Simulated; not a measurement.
Entries from a set of simulations; values are calculated unless marked as measured.

```
The 1T-TaS2 monolayer between two gates
1.0
     3.30085    0.00000    0.00000
    -1.65042    2.85862    0.00000
     0.00000    0.00000   36.58228
S Ta
2 1
Direct
  0.66667 0.33333 0.45787
  0.33333 0.66667 0.54213
  0.00000 0.00000 0.50000
# method: plane-wave DFT, PBEsol-D3(BJ), built-in PAW (and 1 further level or step)
# program: unnamed code
# settings of one run: cutoff 420 eV, 48×48×1 k-mesh, Fermi-Dirac occupations, smearing width 0.02585 eV, 1 layers, stack 1T-TaS2 monolayer, gates two, alike, added electrons 0, PAW set soft 2, distance from the layer to a gate 4.5 Å
# cost: 10 runs, 3.6 min in all on 4 threads of Intel Xeon 6975P-C (Granite Rapids), shared host (the runs of this entry)
# notes: The first relaxation ran with spin and lost its moment, and the later runs have none; other magnetic states were not tried. Spin-orbit coupling is left out, which matters for the bands of elements this heavy.
# gap with uncharged gates: none
# gate voltage at 6×10¹³ holes per cm²: -1.95 V
# gate voltage at 6×10¹³ electrons per cm²: +1.93 V
# total capacitance near 4×10¹³ holes per cm²: 4.92 µF/cm²
```

[Logs are printed without paths, hosts, clocks, repeated set-up lines and the standing remarks that a program may print on its own settings, such as how far it seeks lower states.]

[Hosts, paths, dates, database ids (printed as entryN), source tags and the programs' standing remarks are cut or masked in the printed files.]

[Maps of the electrostatic potential energy from the program leave out the sawtooth potential of an applied field or a dipole correction, so their vacuum need not be flat; planar profiles and work functions include it.]
